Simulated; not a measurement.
Records of electronic-structure calculations.

### Twisted 2H-WTe2 bilayer, 38.21° (42 atoms): cheaper and dearer calculations compared

The cell holds 42 atoms: 14 W and 28 Te. Its edges and angles: a = 9.313 Å, b = 9.313 Å, c = 24.910 Å, α = 90.0°, β = 90.0°, γ = 120.0°. It derives from Te2W (2H-WTe2). 2H-WTe2 (a = 3.52 A) under 2H-WTe2 (a = 3.52 A), bilayer, commensurate cell of 7 unit cells a layer, twist 38.21 deg; facing atoms 3.67 A apart; 14 A of vacuum; flat layers, displaced by a Gaussian of 0.01 A. Regions: layer 1, 21 atoms (7 W and 14 Te); layer 2, 21 atoms (7 W and 14 Te). Vacuum lies along c.

| Item | Value |
| --- | --- |
| method | Kohn-Sham DFT, PBE+D3(BJ), PAW (set soft_2, large core), plane waves (and 3 further levels or steps) |
| program | unnamed code |
| settings of one run | cutoff 420 eV, 2×2×1 k-mesh, Gaussian occupations, smearing width 0.025 eV |
| cost | 7 runs, 11 min in all on 4 threads of Arm Neoverse V2, shared host (the runs of this entry) |
| notes | The program’s warnings: datasets by core, slots ram shed and xc potential rough in thin density. At 42 atoms the run with support functions low takes roughly 2.0 times the time of plane waves (whose run also made extra analyses, so the like-for-like ratio is larger), in 17 SCF cycles against 15. The geometry was built by rule, was displaced at random and isn’t relaxed at this level: its force components are 0.21 eV/Å r.m.s. Beside vacuum, support functions can miss their usual error bounds without a warning. The levels lack spin–orbit coupling, which is large for the heavy elements here. |
| free energy per atom | -6758.7878 eV/atom |
| r.m.s. force component | 0.2052 eV/Å |
| spacing of highest filled and lowest empty level | 1.418 eV |
| potential in mid-vacuum, over the Fermi level | 4.151 eV |
| wall time of the 7 DFT runs | 11 min |

Tightening the reference moves its forces by 0.11 % with cutting off the images along the normal, within the tolerance. No finished run tests a higher cutoff or a denser k-mesh on its own, so convergence there is open. Of the other numerical variants, cutoff 350 eV (0.55 %) stays within 1 % of the reference; support functions low (1.6 %) and Γ point alone (34 %) lie over 1 %. Among the changes of functional, dispersion, potentials or spin set against this reference, dispersion off moves the forces most, by 52 meV/Å r.m.s. (25 %).

[Hosts, paths, dates, database ids (printed as entryN), source tags and the programs' standing remarks are cut or masked in the printed files.]
